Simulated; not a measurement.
## Lattice dynamics of TiSi (model cell, started as layered BN type)

How does TiSi (model cell, started as layered BN type) vibrate, and is this structure a minimum?

Main program and level: unnamed code; DFT PBEsol, scalar-relativistic, plane waves, PAW.

This is a report of a sequence of runs, with most program output left out.

The structure was built from a prototype and need not be the compound's stable phase.

### Step 1. Set-up

It takes space group P6_3/mmc (No. 194, hexagonal). The conventional cell has a = 4.071 Å, b = 4.071 Å, c = 5.877 Å, α = 90.00°, β = 90.00°, γ = 120.00°. Nearest to Ti lie 3 Si at 2.35 Å. Nearest to Si lie 3 Ti at 2.35 Å. Farther neighbours are not listed.

### Step 2. Bringing the structure to rest

The cell and atoms are relaxed, since residual forces and stress would shift the frequencies.

Input file input.yaml:

```yaml
crystal:
  lattice:
    - [4.07136, 0.0, 0.0]
    - [-2.03568, 3.5259, 0.0]
    - [0.0, 0.0, 5.8765]
  atoms:
    - { symbol: Ti, position: [0.333333, 0.666667, 0.25] }
    - { symbol: Ti, position: [0.666667, 0.333333, 0.75] }
    - { symbol: Si, position: [0.666667, 0.333333, 0.25] }
    - { symbol: Si, position: [0.333333, 0.666667, 0.75] }
kpoints:
  mp_grid: { grid: [12, 12, 8] }
hamiltonian:
  xc: pbesol
scf:
  occupations: { method: gaussian, width: 0.1 }
output:
  forces: true
  stress: true
  eigenvalues: true
relax:
  adjacent_minimum: "off"
  f_tol: 0.005
  max_steps: 80
  cell: { stress_tol: 0.05 }
```

Command:

```sh
dft run input.yaml --threads 4 --pin off --max-ram 7168MiB --backend cpu --events-out ev --progress --plain --runs-dir out
```

The job ended after 18 s (4 threads of Arm Neoverse V2, shared host; peak memory 0.5 GiB).

The steps of the relaxation:

| step | energy less that of the first step (eV) | largest force component (eV/Å) | pressure (GPa) | volume (Å³) |
| --- | --- | --- | --- | --- |
| 1 | 0.0000 | 0.0000 | 2.21 | 84.36 |
| 2 | -0.8900 | 0.0000 | -0.62 | 83.35 |
| 3 | -1.5718 | 0.0000 | -0.85 | 81.20 |
| 4 | -2.0433 | 0.0000 | -0.67 | 80.35 |
| 5 | -2.0871 | 0.0000 | 0.05 | 80.15 |
| 6 | -2.0874 | 0.0000 | 0.00 | 80.14 |
| 7* | -2.0889 | 0.0000 | 0.06 | 80.14 |
| 8 | -2.0889 | 0.0000 | 0.00 | 80.19 |
| 9* | -2.0889 | 0.0000 | 0.00 | 80.19 |

Relaxation steps marked * repeat the geometry before them on a plane-wave basis chosen anew for their cell, so energy and pressure can jump there.

The run keeps the 24 symmetry operations that it works with, so distortions that break them were not tested.

```
     cell as run  before  after   change
           a (Å)   4.071  4.346   +6.7 %
           b (Å)   4.071  4.346   +6.7 %
           c (Å)   5.877  4.903  -16.6 %
volume (Å³/atom)   21.09  20.05   -4.9 %
```

The relaxed structure:

```xyz
4
Lattice="4.3457 0.0000 0.0000 -2.1728 3.7635 0.0000 0.0000 0.0000 4.9034" Properties=species:S:1:pos:R:3 pbc="T T T"
Ti    0.0000    2.5090    1.2258
Ti    2.1728    1.2545    3.6775
Si    2.1728    1.2545    1.2258
Si    0.0000    2.5090    3.6775
```

Numbers from this step:

| Item | Value |
| --- | --- |
| pressure | 0.003553 GPa |
| volume per atom | 20.05 Å³ |
| gap on the k-mesh | 0 eV |

In this step the volume went from 21.09 to 20.05 Å³/atom.

### Step 3. Relaxing to small forces for the phonons

Phonons need a cell at rest on their own settings, so the relaxation is repeated with tight tolerances on forces and stress on the k mesh and occupations of the first response run.

Input file input.yaml:

```yaml
crystal:
  lattice:
    - [4.3456968558, 0.0, 0.0]
    - [-2.1728484279, 3.7634838742, 0.0]
    - [0.0, 0.0, 4.9033771216]
  atoms:
    - { symbol: Ti, position: [0.3333333333, 0.6666666667, 0.25] }
    - { symbol: Ti, position: [0.6666666667, 0.3333333333, 0.75] }
    - { symbol: Si, position: [0.6666666667, 0.3333333333, 0.25] }
    - { symbol: Si, position: [0.3333333333, 0.6666666667, 0.75] }
kpoints:
  mp_grid: { grid: [12, 12, 8] }
hamiltonian:
  xc: pbesol
scf:
  occupations: { method: methfessel_paxton, width: 0.2 }
output:
  forces: true
  stress: true
  eigenvalues: true
relax:
  adjacent_minimum: "off"
  f_tol: 0.001
  max_steps: 60
  cell: { stress_tol: 0.01 }
```

Wall time 4.5 s (4 threads); peak memory 0.47 GiB.

Little changed from the start: no atom moved by 0.005 Å and no cell edge by 0.1 %.

Numbers from this step:

* pressure: -0.007468 GPa

The forces vanish by symmetry and the pressure is -0.007 GPa, within the tolerances set. The cell now holds 20.05 Å³/atom.

### Step 4. Zone-centre response

The zone centre comes first: it holds the modes that light can see, as far as symmetry allows. No field response is asked, since the mesh shows no gap.

input.yaml: that of step 3 with these lines changed.

```diff
@@ -17,9 +17,4 @@
 output:
-  forces: true
-  stress: true
   eigenvalues: true
-relax:
-  adjacent_minimum: "off"
-  f_tol: 0.001
-  max_steps: 60
-  cell: { stress_tol: 0.01 }
+phonons:
+  method: dfpt
```

It took 35 s on 4 threads; peak memory 1.5 GiB.

Numbers from this step:

- sum-rule residual before enforcement: 2.09e-5 eV/Å²
- point group: 6/mmm
- highest optical mode at the zone centre (no LO-TO term): 442.7 cm⁻¹
- lowest optical zone-centre mode: 114.8 cm⁻¹

Patterns of degenerate modes are one choice out of their space. Modes at Γ, with each element's share of the kinetic energy:

```csv
mode,frequency (cm⁻¹),symmetry,Ti %,Si %
1,0.0,acoustic,63,37
2,0.0,acoustic,63,37
3,0.0,acoustic,63,37
4,114.8,B1g,65,35
5,164.1,E2g,66,34
6,164.1,E2g,66,34
7,335.1,E2g,34,66
8,335.1,E2g,34,66
9,359.2,E1u,37,63
10,359.2,E1u,37,63
11,430.6,A2u,37,63
12,442.7,B1g,35,65
```

Displacements in mode 4 (114.8 cm⁻¹), the largest set to 1:
```
Ti1  0.00  0.00 -1.00
Ti2  0.00  0.00  1.00
Si3  0.00  0.00  0.97
Si4  0.00  0.00 -0.97
```

Displacements in mode 9 (359.2 cm⁻¹), the largest set to 1:
```
Ti1  0.13 -0.59  0.00
Ti2  0.13 -0.59  0.00
Si3 -0.22  1.00  0.00
Si4 -0.22  1.00  0.00
```

Before it was imposed, the acoustic sum rule was missed by 2.1e-5 eV/Å². Small misses are needed for a sound result but don't prove that mesh and cutoff are converged. The lowest optical mode is real, 115 cm⁻¹.

### Step 5. Response at finite wavevector

Stability and thermal properties need the whole zone. Linear response on a 3×3×2 q mesh gives force constants as far as a supercell of that size would.

input.yaml: that of step 4 with these lines changed.

```diff
@@ -20 +20,9 @@
   method: dfpt
+  qmesh: [3, 3, 2]
+  temperatures: { t_max: 1000, t_step: 50 }
+  qpath:
+    path:
+      - [[0.0, 0.0, 0.0], [0.5, 0.0, 0.0], [0.33333333, 0.33333333, 0.0], [0.0, 0.0, 0.0], [0.0, 0.0, 0.5], [0.5, 0.0, 0.5], [0.33333333, 0.33333333, 0.5], [0.0, 0.0, 0.5]]
+      - [[0.5, 0.0, 0.5], [0.5, 0.0, 0.0]]
+      - [[0.33333333, 0.33333333, 0.5], [0.33333333, 0.33333333, 0.0]]
+    npoints: 10
```

Elapsed: 4.6 min, on 4 threads; peak memory 1.8 GiB; 18 min of CPU time.

Numbers from this step:

```yaml
sum_rule_residual_before_enforcement: 2.88e-5 eV/Å²
lowest_frequency_on_the_path: -21.65 cm⁻¹
highest_frequency_on_the_path_or_at_a_solved_wavevector: 447.8 cm⁻¹
lowest_mode_on_the_q_mesh_acoustic_modes_at_gamma_apart: -21.52 cm⁻¹
```

Frequencies (cm⁻¹) solved at each irreducible wavevector; negative means imaginary. Frequencies by wavevector, by row:

| q in reciprocal lattice units | star | mode 1 | mode 2 | mode 3 | mode 4 | mode 10 | mode 11 | mode 12 |
| --- | --- | --- | --- | --- | --- | --- | --- | --- |
| 0 0 0 | 1 | 0 | 0 | 0 | 114.8 | 359.2 | 430.6 | 442.7 |
| 0 0 -0.5 | 1 | 94.4 | 94.4 | 94.4 | 94.4 | 347.3 | 357.4 | 357.4 |
| 0 0.3333 0 | 6 | -21.5 | 61.5 | 107.1 | 155.6 | 372.6 | 440 | 444.2 |
| 0 0.3333 -0.5 | 6 | 88.3 | 88.3 | 173.5 | 173.5 | 357.4 | 361.6 | 361.6 |
| 0.3333 0.3333 0 | 2 | 46.3 | 91 | 91 | 128 | 373.5 | 444.8 | 444.8 |
| 0.3333 0.3333 -0.5 | 2 | 64.7 | 64.7 | 230 | 230 | 362.7 | 363.2 | 363.2 |

Interpolated from a 3×3×2 q mesh. Phonon branches along the path, in cm⁻¹:

```
    point  branch 1  branch 2  branch 3  branch 4  branch 9  branch 10  branch 11  branch 12
        Γ         0         0         0       115       359        359        431        443
  halfway       -20        49       110       126       347        369        439        442
        M       -22        74       103       153       343        376        440        448
  halfway        31        79       100       139       347        375        442        447
        K        46        91        91       128       350        374        445        445
  halfway        11        56       108       138       344        370        441        442
        Γ         0         0         0       115       359        359        431        443
  halfway        41        41       144       144       356        356        409        412
        A        94        94        94        94       347        347        357        357
  halfway        90        90       147       147       354        354        360        360
        L        88        88       203       203       360        360        363        363
  halfway        75        75       216       216       362        362        363        363
        H        65        65       230       230       363        363        363        363
  halfway        84        84       163       163       356        356        361        361
        A        94        94        94        94       347        347        357        357
jump to L        88        88       203       203       360        360        363        363
  halfway        34       134       180       198       348        371        413        422
        M       -22        74       103       153       343        376        440        448
jump to H        65        65       230       230       363        363        363        363
  halfway        41       108       192       192       354        371        419        419
        K        46        91        91       128       350        374        445        445
```

Tetrahedra on a 18×18×14 mesh, mean over bins of 5 cm-1. Interpolated from a 3×3×2 q mesh. The phonon density of states by wavenumber; read off at these points:

wavenumber (cm⁻¹), phonon density of states (1/cm⁻¹/cell) and a bar:
```
      -22     0.0004 
       -8     0.0050 ##
        8     0.0050 ##
       28     0.0137 #####
       42     0.0201 #######
       58     0.0135 #####
       72     0.0156 #####
       92     0.0181 ######
      108     0.0266 #########
      122     0.0330 ############
      138     0.0250 #########
      158     0.0328 ############
      172     0.0210 #######
      188     0.0279 ##########
      202     0.0345 ############
      222     0.0283 ##########
      238     0.0092 ###
      252     0.0089 ###
      268     0.0096 ###
      288     0.0190 #######
      302     0.0232 ########
      312     0.0562 ####################
      318     0.0555 ####################
      332     0.0419 ###############
      348     0.0841 ##############################
      352     0.0655 #######################
      368     0.0819 #############################
      382     0.0152 #####
      398     0.0159 ######
      418     0.0200 #######
      432     0.0353 #############
      438     0.0478 #################
      448     0.0084 ###
```

The partial phonon density of states has structure finer than the step of the table below, so its rows give means over 20 cm⁻¹, whole bins alone (the curve runs from -31.6 to 471 cm⁻¹). Peaks (cm⁻¹: height): Si 123.3: 0.0116, 316.2: 0.0459, 347.8: 0.0504, 366.8: 0.0611, 385.7: 0.0178, 411.0: 0.0180, 439.5: 0.0280; Ti 37.9: 0.0160, 126.5: 0.0219, 208.7: 0.0314, 259.3: 0.0155, 290.9: 0.0219, 347.8: 0.0258, 439.5: 0.0163.

Phonopy on the run's constants, 15x15x11 mesh, Gaussian sigma 3.6 cm-1. Interpolated from a 3×3×2 q mesh. Table of partial phonon density of states by wavenumber; means over each step; values in 1/cm⁻¹/cell:

| wavenumber (cm⁻¹) | Si | Ti |
| --- | --- | --- |
| -20 | 0.00153 | 0.00243 |
| 0 | 0.00131 | 0.00211 |
| 20 | 0.00407 | 0.00653 |
| 40 | 0.00649 | 0.0107 |
| 60 | 0.00521 | 0.00884 |
| 80 | 0.00615 | 0.0107 |
| 100 | 0.00789 | 0.0140 |
| 120 | 0.00988 | 0.0185 |
| 140 | 0.0103 | 0.0204 |
| 160 | 0.00885 | 0.0186 |
| 180 | 0.00600 | 0.0160 |
| 200 | 0.00724 | 0.0263 |
| 220 | 0.00478 | 0.0247 |
| 240 | 0.00173 | 0.00844 |
| 260 | 0.00310 | 0.00915 |
| 280 | 9.8e-4 | 0.00816 |
| 300 | 0.0154 | 0.00963 |
| 320 | 0.0398 | 0.00981 |
| 340 | 0.0403 | 0.0191 |
| 360 | 0.0506 | 0.0222 |
| 380 | 0.0218 | 0.00936 |
| 400 | 0.0107 | 0.00441 |
| 420 | 0.0151 | 0.00788 |
| 440 | 0.0203 | 0.0118 |
| 460 | 5.0e-4 | 3.0e-4 |

Symmetry leaves 6 wavevectors to solve. The lowest mode among them, the acoustic zeros apart, lies at q = (0, 0.333, 0) and is imaginary, 21.5i cm⁻¹, so the energy falls along it.

### Step 6. Isotope substitution, element Si, natural mass 28.085 amu

An isotope changes the mass and not the force constants, so no new electronic calculation is needed; the shifts show which modes move this element.

The same force constants with the mass of Si changed from 28.085 to 29.974 u (phonopy, no LO-TO term). Both lists are sorted by frequency; levels can cross, so a row need not hold one and the same mode. Modes under 3 cm⁻¹ are left out. Isotope shifts, by row, the first 40 of 45 rows:

```csv
q,rank,natural mass (cm⁻¹),changed mass (cm⁻¹)
0 0 0,4,114.8,113.5
0 0 0,5,164.1,162.2
0 0 0,6,164.1,162.2
0 0 0,7,335.1,328.2
0 0 0,8,335.1,328.2
0 0 0,9,359.2,352
0 0 0,10,359.2,352
0 0 0,11,430.6,421.9
0 0 0,12,442.7,433.6
0 0 -0.5,1,94.37,93.25
0 0 -0.5,2,94.37,93.25
0 0 -0.5,3,94.37,93.25
0 0 -0.5,4,94.37,93.25
0 0 -0.5,5,285.9,285.7
0 0 -0.5,6,285.9,285.7
0 0 -0.5,7,347.3,340.3
0 0 -0.5,8,347.3,340.3
0 0 -0.5,9,347.3,340.3
0 0 -0.5,10,347.3,340.3
0 0 -0.5,11,357.4,346.1
0 0 -0.5,12,357.4,346.1
0 0.3333 0,1,-21.52,-21.24
0 0.3333 0,2,61.5,60.74
0 0.3333 0,3,107.1,105.8
0 0.3333 0,4,155.6,153.9
0 0.3333 0,5,161.2,159.6
0 0.3333 0,6,203.9,202.6
0 0.3333 0,7,320.6,312.2
0 0.3333 0,8,337.3,329.7
0 0.3333 0,9,341.5,334.2
0 0.3333 0,10,372.6,365.4
0 0.3333 0,11,440,431.2
0 0.3333 0,12,444.2,435.4
0 0.3333 -0.5,1,88.31,87.23
0 0.3333 -0.5,2,88.31,87.23
0 0.3333 -0.5,3,173.5,172
0 0.3333 -0.5,4,173.5,172
0 0.3333 -0.5,5,295.9,295.7
0 0.3333 -0.5,6,295.9,295.7
0 0.3333 -0.5,7,327.1,319.3
```

A mode of this element alone would shift by -3.20 %. The highest zone-centre frequency without the field goes from 442.7 to 433.6 cm⁻¹ (-2.1 %). The product of the frequency ratios over all optical modes at Γ is 0.853; the product rule, (m/m′)^(3k/2) (M′/M)^(3/2) with k = 2 such atoms and M the mass of the cell, gives 0.853.

### Step 7. Isotope substitution, element Ti, natural mass 47.867 amu

The same for Ti, from 47.87 to 49.94 u.

A mode of this element alone would shift by -2.10 %. The highest zone-centre frequency without the field goes from 442.7 to 439.4 cm⁻¹ (-0.7 %). The product of the frequency ratios over all optical modes at Γ is 0.917; the product rule, (m/m′)^(3k/2) (M′/M)^(3/2) with k = 2 such atoms and M the mass of the cell, gives 0.917.

### Step 8. Results

```json
{
 "space group after relaxation (within 0.01 Å)": "P6_3/mmc",
 "volume per atom": "20.0 Å³",
 "electronic character": "no gap on this mesh",
 "highest optical mode at the zone centre (no LO-TO term)": "443 cm⁻¹",
 "lowest optical zone-centre mode": "115 cm⁻¹",
 "lowest mode on the q mesh (acoustic modes at Γ apart)": "-21.5 cm⁻¹",
 "highest frequency on the path or at a solved wavevector": "448 cm⁻¹",
 "imaginary modes on the 3×3×2 q mesh": "yes"
}
```

**Reading.** Modes are clearly imaginary (beyond 10i cm⁻¹) at 1 of the 6 irreducible wavevectors, most at q = (0, 0.333, 0) (21.5i cm⁻¹), so this structure is not a minimum of the energy. The optical modes at Γ span 115 to 443 cm⁻¹. The highest mode in this list at Γ, 442.7 cm⁻¹, has its largest share on Si (65 % of the kinetic energy). With no gap, or one that is small against the smearing, the frequencies hang on the k mesh and the smearing, most of all near Kohn anomalies. A phonon run warned that its eigensolver left some bands unconverged in a pass. The starting cell was built on a prototype and not taken from a measurement, so the phase need not exist. These are harmonic frequencies at zero temperature: anharmonic shifts, linewidths and thermal expansion are left out.

[Logs are printed without paths, hosts, clocks, repeated set-up lines and the standing remarks that a program may print on its own settings, such as how far it seeks lower states.]

[Hosts, paths, dates, database ids (printed as entryN), source tags and the programs' standing remarks are cut or masked in the printed files.]
